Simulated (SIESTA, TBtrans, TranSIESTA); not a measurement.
# Transport through Ag(111) with the stacking steps -, first of a series, part 3 of 4

How does the conductance change along a series of junctions, the first being Ag(111) with the stacking steps -? The current runs along the third cell vector; the first and last atoms are layers of the leads.

SIESTA 5.4.2, TranSIESTA 5.4.2 and TBtrans 5.4.2; PBE, numerical atomic orbitals (DZP), PseudoDojo norm-conserving files converted to PSML; Green functions with half-infinite leads (the session's first sound run).

So far, conductance (G₀): step 4 (T(E) at 0 V, 14 atoms, case reversed stacking steps 1) 0.793; step 6 (16 atoms, case reversed stacking steps 2) 0.804; step 8 (15 atoms, case reversed stacking steps 3) 0.807.

### Step 9. Self-consistent junction, 0 V, 17 atoms, case reversed stacking steps 4

This step: PBE, numerical atomic orbitals (DZP), PseudoDojo norm-conserving files converted to PSML; open system by non-equilibrium Green functions (TranSIESTA 5.4.2).

System of this step: Ag(111) with the stacking steps - - - -. The cell holds 17 atoms: 17 Ag. Cell: a = 2.934 Å, b = 2.934 Å, c = 40.732 Å, α = 90.0°, β = 90.0°, γ = 60.0°. Regions: left electrode layer, 3 atoms (3 Ag); scattering region, 11 atoms (11 Ag); right electrode layer, 3 atoms (3 Ag). The structure's axis is c.

Changed here: reversed stacking steps 4.

File DEV.fdf:

```
SystemLabel DEV
NumberOfAtoms 17
NumberOfSpecies 1
%block ChemicalSpeciesLabel
  1 47 Ag
%endblock ChemicalSpeciesLabel
LatticeConstant 1.0 Ang
%block LatticeVectors
  2.934493 0.000000 0.000000
  1.467247 2.541346 0.000000
  0.000000 0.000000 40.732061
%endblock LatticeVectors
AtomicCoordinatesFormat Ang
%block AtomicCoordinatesAndAtomicSpecies
  0.000000 0.000000 1.198002 1
  1.467247 0.847115 3.594005 1
  2.934493 1.694230 5.990009 1
  0.000000 0.000000 8.386013 1
  1.467247 0.847115 10.782016 1
  2.934493 1.694230 13.178020 1
  1.467247 0.847115 15.574024 1
  0.000000 0.000000 17.970027 1
  2.934493 1.694230 20.366031 1
  1.467247 0.847115 22.762034 1
  2.934493 1.694230 25.158038 1
  0.000000 0.000000 27.554042 1
  1.467247 0.847115 29.950045 1
  2.934493 1.694230 32.346049 1
  0.000000 0.000000 34.742052 1
  1.467247 0.847115 37.138056 1
  2.934493 1.694230 39.534060 1
%endblock AtomicCoordinatesAndAtomicSpecies
XC.Functional GGA
XC.Authors PBE
PAO.BasisSize DZP
PAO.EnergyShift 0.01 Ry
PAO.SplitNorm 0.15
Mesh.Cutoff 300 Ry
ElectronicTemperature 300 K
Spin non-polarized
MaxSCFIterations 200
SCF.MustConverge true
SCF.DM.Tolerance 0.002
SCF.H.Tolerance 0.03 eV
TS.SCF.DM.Tolerance 0.0001
TS.SCF.H.Tolerance 2.205e-04 Ry
SCF.Mixer.Method Pulay
SCF.Mixer.Weight 0.05
SCF.Mixer.History 10
WriteMullikenPop 1
%block kgrid.MonkhorstPack
  10 0 0 0.0
  0 10 0 0.0
  0 0 2 0.0
%endblock kgrid.MonkhorstPack
%block TS.Elecs
  Left
  Right
%endblock TS.Elecs
%block TS.Elec.Left
  HS ELEC.TSHS
  DM-init bulk
  chemical-potential Left
  semi-inf-direction -A3
  electrode-position 1
  bulk true
  Eta 0.0001 eV
  Out-of-core true
  tbt.Out-of-core false
%endblock TS.Elec.Left
%block TS.Elec.Right
  HS ELEC.TSHS
  DM-init bulk
  chemical-potential Right
  semi-inf-direction +A3
  electrode-position end -1
  bulk true
  Eta 0.0001 eV
  Out-of-core true
  tbt.Out-of-core false
%endblock TS.Elec.Right
%block TS.ChemPots
  Left
  Right
%endblock TS.ChemPots
%block TS.ChemPot.Left
  mu V/2
  contour.eq
    begin
      C-Left
      T-Left
    end
%endblock TS.ChemPot.Left
%block TS.Contour.C-Left
  part circle
  from -110.0 eV + V/2 to -10 kT + V/2
  points 40
  method g-legendre
%endblock TS.Contour.C-Left
%block TS.Contour.T-Left
  part tail
  from prev to inf
  points 10
  method g-fermi
%endblock TS.Contour.T-Left
%block TS.ChemPot.Right
  mu -V/2
  contour.eq
    begin
      C-Right
      T-Right
    end
%endblock TS.ChemPot.Right
%block TS.Contour.C-Right
  part circle
  from -110.0 eV - V/2 to -10 kT - V/2
  points 40
  method g-legendre
%endblock TS.Contour.C-Right
%block TS.Contour.T-Right
  part tail
  from prev to inf
  points 10
  method g-fermi
%endblock TS.Contour.T-Right
TS.Elecs.Neglect.Principal true
TS.Contours.Eq.Pole 2.5 eV
%block TS.Contours.nEq
  neq
%endblock TS.Contours.nEq
%block TS.Contour.nEq.neq
  part line
  from -|V|/2 - 5 kT to |V|/2 + 5 kT
  delta 0.02 eV
  method mid-rule
%endblock TS.Contour.nEq.neq
Diag.ParallelOverK true
SaveElectrostaticPotential true
DM.UseSaveDM true
SolutionMethod transiesta
TS.Voltage 0 eV
TS.SCF.dQ.Converge false
TS.Contours.nEq.Eta 0.005 eV
```

Run with:

```bash
$ OMP_NUM_THREADS=1 mpirun -n 4 siesta DEV.fdf > s3.scf0.out
```

What it wrote:

```text
[...]
initatomlists: Number of atoms, orbitals, and projectors:     17   323   306
siesta: k-grid: Number of k-points = 116
ts: Voltage                                         =    0.0000 Volts
Attempting to read DM, EDM from TSDE file... Failed...
Attempting to read DM from file... Failed...
InitMesh: MESH = 30 x 30 x 432 = 388800
[...]
iscf     Eharris(eV)        E_KS(eV)     FreeEng(eV)     dDmax    Ef(eV) dHmax(eV)
[...]
ts-scf:   11   -80017.248361   -80017.182191   -80017.182191  0.001017 -3.267028  0.181359
[...]
ts-scf:   13   -80017.137496   -80017.133997   -80017.133997  0.000068 -3.267028  0.003312
ts-q:   208.725    56.724     0.274    56.724     0.274 -0.331E-02
ts-scf:   14   -80017.133644   -80017.133819   -80017.133819  0.000029 -3.267028  0.002402
[...]
SCF Convergence by DM+H criterion
max |DM_out - DM_in|         :     0.0000289643
max |H_out - H_in|      (eV) :     0.0024017039
     Q(TS) - Q(dev)          :    -0.0033145871
SCF cycle converged after 14 iterations
Total charge                  [Q]  :    322.99669
Excess charge                [dQ]  : -3.31459E-03
siesta:         Total =  -71691.161053
siesta:         Fermi =      -3.267028
Job completed
```

It took 2.6 min on 4 MPI ranks of Arm Neoverse V1, shared host; peak memory 0.92 GiB.

The open region is not held to a fixed charge; it ends 0.0033 electron under neutrality, which is small.

### Step 10. T(E) at 0 V, 17 atoms, case reversed stacking steps 4

This step: PBE, numerical atomic orbitals (DZP), PseudoDojo norm-conserving files converted to PSML; open system by non-equilibrium Green functions (TBtrans 5.4.2).

File TBT.fdf:

```
TS.Voltage 0 eV
%block TBT.k
  18 0 0 0.0
  0 18 0 0.0
  0 0 1 0.0
%endblock TBT.k
%block TBT.Contour.line
  from -1.02 eV to 1.02 eV
  delta 0.04 eV
  method mid-rule
%endblock TBT.Contour.line
TBT.T.Bulk true
TBT.DOS.Gf true
TBT.T.Eig 0
TBT.Elecs.Eta 0.0001 eV
%include DEV.fdf
```

Run with:

```bash
$ OMP_NUM_THREADS=1 mpirun -n 4 tbtrans TBT.fdf > s3.tbt0.out
```

What it wrote:

```text
[set-up: chosen lines alone; mixer, timer, moment and ruler lines and repeats of a warning are left out throughout]
                           *  WELCOME TO TBtrans  *
reinit: Reading from file TBT.fdf
reinit: System Label: DEV
tbt: Number of transport k-points = 164
tbt: Electronic temperature (reference)             =  300.0000 K
tbt: No applied bias
tbt:           >> Electrodes <<
tbt: >> Left
tbt:   Chemical shift                               =    0.000000 eV
tbt:   Electronic temperature                       =  300.000000 K
[...]
tbt:   Electronic temperature                       =  300.000000 K
tbt:   Electrode self-energy imaginary Eta          =  0.1000E-03 eV
ts:              >> TBtrans contour <<
 Left principal cell is perfect!
 Right principal cell is perfect!
Region (11): [A]-device
  [ 4 -- 14 ]
  [ 1 -- 3 ]
  [ 4 -- 6 ]
  [ 15 -- 17 ]
  [ 12 -- 14 ]
Region (6): [TRI] device region
tbt: [memory] sum of electrode and sparse: 5.478 MB
tbt: Estimated file size of DEV.TBT.nc: 10.411 MB
[...]
Currents (ensure entire Fermi function window):
Left -> Right, V [V] / I [A]:  0.00000     V /  0.00000     A
Left -> Right, V [V] / P [W]:  0.00000     V /  0.00000     W
```

Elapsed: 56 s, on 4 MPI ranks; peak memory 0.2 GiB.

One spin. Transmission against energy, zero at the Fermi level:

energy (eV), transmission and a bar from the least value:
```
   -1.000      0.647 
   -0.920      0.654 #
   -0.880      0.662 ##
   -0.800      0.669 ###
   -0.720      0.667 ###
   -0.640      0.666 ##
   -0.600      0.665 ##
   -0.520      0.698 #######
   -0.440      0.741 ############
   -0.360      0.773 ################
   -0.320      0.780 #################
   -0.240      0.787 ##################
   -0.160      0.813 ######################
   -0.120      0.817 ######################
   -0.080      0.818 ######################
   -0.040      0.817 ######################
    0.000      0.798 ####################
    0.040      0.796 ###################
    0.120      0.794 ###################
    0.160      0.795 ###################
    0.240      0.796 ###################
    0.320      0.799 ####################
    0.360      0.800 ####################
    0.440      0.785 ##################
    0.520      0.800 ####################
    0.600      0.799 ####################
    0.640      0.836 #########################
    0.720      0.875 ##############################
    0.800      0.876 ##############################
    0.880      0.877 ##############################
    0.920      0.877 ##############################
    1.000      0.878 ##############################
```

The conductance is 0.803 G0, 1.3 % over that of the case reversed stacking steps 1. Per area that is a resistance of 0.00120 Ω µm².

### Step 11. Self-consistent junction, 0 V, 19 atoms, case reversed stacking steps 5

This step: PBE, numerical atomic orbitals (DZP), PseudoDojo norm-conserving files converted to PSML; open system by non-equilibrium Green functions (TranSIESTA 5.4.2).

System of this step: Ag(111) with the stacking steps - - - - -. The cell holds 19 atoms: 19 Ag. Its edges and angles: a = 2.934 Å, b = 2.934 Å, c = 45.524 Å, α = 90.0°, β = 90.0°, γ = 60.0°. Regions: left electrode layer, 3 atoms (3 Ag); scattering region, 13 atoms (13 Ag); right electrode layer, 3 atoms (3 Ag). The structure's axis is c.

Changed here: reversed stacking steps 5.

Changes to DEV.fdf since step 9:

```diff
@@ -1,3 +1,3 @@
 SystemLabel DEV
-NumberOfAtoms 17
+NumberOfAtoms 19
 NumberOfSpecies 1
@@ -10,3 +10,3 @@
   1.467247 2.541346 0.000000
-  0.000000 0.000000 40.732061
+  0.000000 0.000000 45.524069
 %endblock LatticeVectors
@@ -24,9 +24,11 @@
   1.467247 0.847115 22.762034 1
-  2.934493 1.694230 25.158038 1
-  0.000000 0.000000 27.554042 1
-  1.467247 0.847115 29.950045 1
-  2.934493 1.694230 32.346049 1
-  0.000000 0.000000 34.742052 1
-  1.467247 0.847115 37.138056 1
-  2.934493 1.694230 39.534060 1
+  0.000000 0.000000 25.158038 1
+  1.467247 0.847115 27.554042 1
+  2.934493 1.694230 29.950045 1
+  0.000000 0.000000 32.346049 1
+  1.467247 0.847115 34.742052 1
+  2.934493 1.694230 37.138056 1
+  0.000000 0.000000 39.534060 1
+  1.467247 0.847115 41.930063 1
+  2.934493 1.694230 44.326067 1
 %endblock AtomicCoordinatesAndAtomicSpecies
```

Run with:

```bash
$ OMP_NUM_THREADS=1 mpirun -n 4 siesta DEV.fdf > s4.scf0.out
```

What it wrote:

```text
[...]
initatomlists: Number of atoms, orbitals, and projectors:     19   361   342
siesta: k-grid: Number of k-points = 116
ts: Voltage                                         =    0.0000 Volts
Attempting to read DM, EDM from TSDE file... Failed...
Attempting to read DM from file... Failed...
InitMesh: MESH = 30 x 30 x 480 = 432000
[...]
iscf     Eharris(eV)        E_KS(eV)     FreeEng(eV)     dDmax    Ef(eV) dHmax(eV)
[...]
ts-scf:    9   -88451.460066   -88451.426175   -88451.426175  0.000433 -3.252447  0.043756
[...]
ts-scf:   11   -88451.421342   -88451.417959   -88451.417959  0.000173 -3.252447  0.009627
ts-q:   246.726    56.724     0.274    56.724     0.274 -0.210E-02
ts-scf:   12   -88451.416139   -88451.417041   -88451.417041  0.000028 -3.252447  0.002103
[...]
SCF Convergence by DM+H criterion
max |DM_out - DM_in|         :     0.0000278834
max |H_out - H_in|      (eV) :     0.0021029591
     Q(TS) - Q(dev)          :    -0.0020969964
SCF cycle converged after 12 iterations
Total charge                  [Q]  :    360.99790
Excess charge                [dQ]  : -2.09700E-03
siesta:         Total =  -80125.444275
siesta:         Fermi =      -3.252447
Job completed
```

Elapsed: 3.2 min, on 4 MPI ranks; peak memory 0.97 GiB.

The open region is not held to a fixed charge; it ends 0.0021 electron under neutrality, which is small.

### Step 12. Transmission at zero bias, 19 atoms, case reversed stacking steps 5

This step: PBE, numerical atomic orbitals (DZP), PseudoDojo norm-conserving files converted to PSML; open system by non-equilibrium Green functions (TBtrans 5.4.2).

TBT.fdf is that of step 10.

Run with:

```bash
$ OMP_NUM_THREADS=1 mpirun -n 4 tbtrans TBT.fdf > s4.tbt0.out
```

What it wrote:

```text
[set-up: chosen lines alone; mixer, timer, moment and ruler lines and repeats of a warning are left out throughout]
                           *  WELCOME TO TBtrans  *
reinit: Reading from file TBT.fdf
reinit: System Label: DEV
tbt: Number of transport k-points = 164
tbt: Electronic temperature (reference)             =  300.0000 K
tbt: No applied bias
tbt:           >> Electrodes <<
tbt: >> Left
tbt:   Chemical shift                               =    0.000000 eV
tbt:   Electronic temperature                       =  300.000000 K
[...]
tbt:   Electronic temperature                       =  300.000000 K
tbt:   Electrode self-energy imaginary Eta          =  0.1000E-03 eV
ts:              >> TBtrans contour <<
 Left principal cell is perfect!
 Right principal cell is perfect!
Region (13): [A]-device
  [ 4 -- 16 ]
  [ 1 -- 3 ]
  [ 4 -- 6 ]
  [ 17 -- 19 ]
  [ 14 -- 16 ]
Region (6): [TRI] device region
tbt: [memory] sum of electrode and sparse: 6.009 MB
tbt: Estimated file size of DEV.TBT.nc: 11.624 MB
[...]
Currents (ensure entire Fermi function window):
Left -> Right, V [V] / I [A]:  0.00000     V /  0.00000     A
Left -> Right, V [V] / P [W]:  0.00000     V /  0.00000     W
```

The job ended after 58 s (4 MPI ranks; peak memory 0.2 GiB).

One spin. Transmission against energy, zero at the Fermi level:

| energy (eV) | transmission |
| --- | --- |
| -1.000 | 0.648 |
| -0.960 | 0.652 |
| -0.880 | 0.667 |
| -0.840 | 0.669 |
| -0.800 | 0.667 |
| -0.720 | 0.664 |
| -0.680 | 0.664 |
| -0.640 | 0.664 |
| -0.560 | 0.666 |
| -0.520 | 0.700 |
| -0.440 | 0.743 |
| -0.400 | 0.752 |
| -0.360 | 0.778 |
| -0.280 | 0.781 |
| -0.240 | 0.789 |
| -0.200 | 0.808 |
| -0.120 | 0.814 |
| -0.080 | 0.813 |
| -0.040 | 0.810 |
| 0.000 | 0.792 |
| 0.040 | 0.791 |
| 0.080 | 0.792 |
| 0.120 | 0.794 |
| 0.200 | 0.799 |
| 0.240 | 0.801 |
| 0.280 | 0.802 |
| 0.360 | 0.802 |
| 0.400 | 0.798 |
| 0.440 | 0.786 |
| 0.520 | 0.802 |
| 0.560 | 0.801 |
| 0.640 | 0.833 |
| 0.680 | 0.844 |
| 0.720 | 0.873 |
| 0.800 | 0.876 |
| 0.840 | 0.877 |
| 0.880 | 0.878 |
| 0.960 | 0.879 |
| 1.000 | 0.879 |

The conductance is 0.798 G0, 0.63 % over that of the case reversed stacking steps 1. Per area that is a resistance of 0.00121 Ω µm².

### Step 13. The junction at zero bias, 20 atoms, case reversed stacking steps 7

This step: PBE, numerical atomic orbitals (DZP), PseudoDojo norm-conserving files converted to PSML; open system by non-equilibrium Green functions (TranSIESTA 5.4.2).

System of this step: Ag(111) with the stacking steps - - - - - - -. The cell holds 20 atoms: 20 Ag. Its edges and angles: a = 2.934 Å, b = 2.934 Å, c = 47.920 Å, α = 90.0°, β = 90.0°, γ = 60.0°. Regions: left electrode layer, 3 atoms (3 Ag); scattering region, 14 atoms (14 Ag); right electrode layer, 3 atoms (3 Ag). The structure's axis is c.

Changed here: reversed stacking steps 7.

Changes to DEV.fdf since step 11:

```diff
@@ -1,3 +1,3 @@
 SystemLabel DEV
-NumberOfAtoms 19
+NumberOfAtoms 20
 NumberOfSpecies 1
@@ -10,3 +10,3 @@
   1.467247 2.541346 0.000000
-  0.000000 0.000000 45.524069
+  0.000000 0.000000 47.920072
 %endblock LatticeVectors
@@ -25,10 +25,11 @@
   0.000000 0.000000 25.158038 1
-  1.467247 0.847115 27.554042 1
-  2.934493 1.694230 29.950045 1
-  0.000000 0.000000 32.346049 1
-  1.467247 0.847115 34.742052 1
-  2.934493 1.694230 37.138056 1
-  0.000000 0.000000 39.534060 1
-  1.467247 0.847115 41.930063 1
-  2.934493 1.694230 44.326067 1
+  2.934493 1.694230 27.554042 1
+  1.467247 0.847115 29.950045 1
+  2.934493 1.694230 32.346049 1
+  0.000000 0.000000 34.742052 1
+  1.467247 0.847115 37.138056 1
+  2.934493 1.694230 39.534060 1
+  0.000000 0.000000 41.930063 1
+  1.467247 0.847115 44.326067 1
+  2.934493 1.694230 46.722071 1
 %endblock AtomicCoordinatesAndAtomicSpecies
```

Run with:

```bash
$ OMP_NUM_THREADS=1 mpirun -n 4 siesta DEV.fdf > s5.scf0.out
```

What it wrote:

```text
[...]
initatomlists: Number of atoms, orbitals, and projectors:     20   380   360
siesta: k-grid: Number of k-points = 116
ts: Voltage                                         =    0.0000 Volts
Attempting to read DM, EDM from TSDE file... Failed...
Attempting to read DM from file... Failed...
InitMesh: MESH = 30 x 30 x 500 = 450000
[...]
iscf     Eharris(eV)        E_KS(eV)     FreeEng(eV)     dDmax    Ef(eV) dHmax(eV)
[...]
ts-scf:   11   -92668.568698   -92668.569931   -92668.569931  0.000160 -3.235674  0.015433
[...]
ts-scf:   13   -92668.565054   -92668.567297   -92668.567297  0.000089 -3.235674  0.004658
ts-q:   265.726    56.724     0.274    56.724     0.274 -0.380E-03
ts-scf:   14   -92668.562328   -92668.564841   -92668.564841  0.000086 -3.235674  0.002456
[...]
SCF Convergence by DM+H criterion
max |DM_out - DM_in|         :     0.0000855412
max |H_out - H_in|      (eV) :     0.0024555282
     Q(TS) - Q(dev)          :    -0.0003796241
SCF cycle converged after 14 iterations
Total charge                  [Q]  :    379.99962
Excess charge                [dQ]  : -3.79624E-04
siesta:         Total =  -84342.592075
siesta:         Fermi =      -3.235674
Job completed
```

Wall time 3.9 min (4 MPI ranks); peak memory 0.99 GiB.

The open region is not held to a fixed charge; it ends 3.8e-4 electron under neutrality, which is small.

### Step 14. T(E) at 0 V, 20 atoms, case reversed stacking steps 7

This step: PBE, numerical atomic orbitals (DZP), PseudoDojo norm-conserving files converted to PSML; open system by non-equilibrium Green functions (TBtrans 5.4.2).

TBT.fdf is that of step 12.

Run with:

```bash
$ OMP_NUM_THREADS=1 mpirun -n 4 tbtrans TBT.fdf > s5.tbt0.out
```

What it wrote:

```text
[set-up: chosen lines alone; mixer, timer, moment and ruler lines and repeats of a warning are left out throughout]
                           *  WELCOME TO TBtrans  *
reinit: Reading from file TBT.fdf
reinit: System Label: DEV
tbt: Number of transport k-points = 164
tbt: Electronic temperature (reference)             =  300.0000 K
tbt: No applied bias
tbt:           >> Electrodes <<
tbt: >> Left
tbt:   Chemical shift                               =    0.000000 eV
tbt:   Electronic temperature                       =  300.000000 K
[...]
tbt:   Electronic temperature                       =  300.000000 K
tbt:   Electrode self-energy imaginary Eta          =  0.1000E-03 eV
ts:              >> TBtrans contour <<
 Left principal cell is perfect!
 Right principal cell is perfect!
Region (14): [A]-device
  [ 4 -- 17 ]
  [ 1 -- 3 ]
  [ 4 -- 6 ]
  [ 18 -- 20 ]
  [ 15 -- 17 ]
Region (7): [TRI] device region
tbt: [memory] sum of electrode and sparse: 6.275 MB
tbt: Estimated file size of DEV.TBT.nc: 12.230 MB
[...]
Currents (ensure entire Fermi function window):
Left -> Right, V [V] / I [A]:  0.00000     V /  0.00000     A
Left -> Right, V [V] / P [W]:  0.00000     V /  0.00000     W
```

Elapsed: 59 s, on 4 MPI ranks; peak memory 0.21 GiB.

One spin. The transmission by energy, zero at the Fermi level:

energy (eV), transmission and a bar from the least value:
```
   -1.000      0.650 
   -0.920      0.664 ##
   -0.880      0.664 ##
   -0.800      0.661 #
   -0.720      0.664 ##
   -0.640      0.669 ##
   -0.600      0.669 ###
   -0.520      0.702 #######
   -0.440      0.739 ############
   -0.360      0.777 #################
   -0.320      0.774 ################
   -0.240      0.806 #####################
   -0.200      0.808 #####################
   -0.160      0.806 ####################
   -0.120      0.806 ####################
   -0.040      0.806 ####################
    0.000      0.794 ###################
    0.040      0.798 ###################
    0.120      0.801 ####################
    0.160      0.800 ####################
    0.240      0.799 ####################
    0.320      0.799 ####################
    0.360      0.800 ####################
    0.440      0.785 ##################
    0.520      0.799 ####################
    0.600      0.794 ###################
    0.640      0.836 ########################
    0.720      0.877 ##############################
    0.800      0.877 ##############################
    0.880      0.877 ##############################
    0.920      0.878 ##############################
    1.000      0.879 ##############################
```

The conductance is 0.799 G0, 0.83 % over that of the case reversed stacking steps 1. Per area that is a resistance of 0.00120 Ω µm².

(Continued in part 4 of 4.)

[Logs are printed without paths, hosts, clocks, repeated set-up lines and the standing remarks that a program may print on its own settings, such as how far it seeks lower states.]

[Hosts, paths, dates, database ids (printed as entryN), source tags and the programs' standing remarks are cut or masked in the printed files.]

[The hand estimate by Mott's formula is printed only where it lies within 25 % of the full integral.]
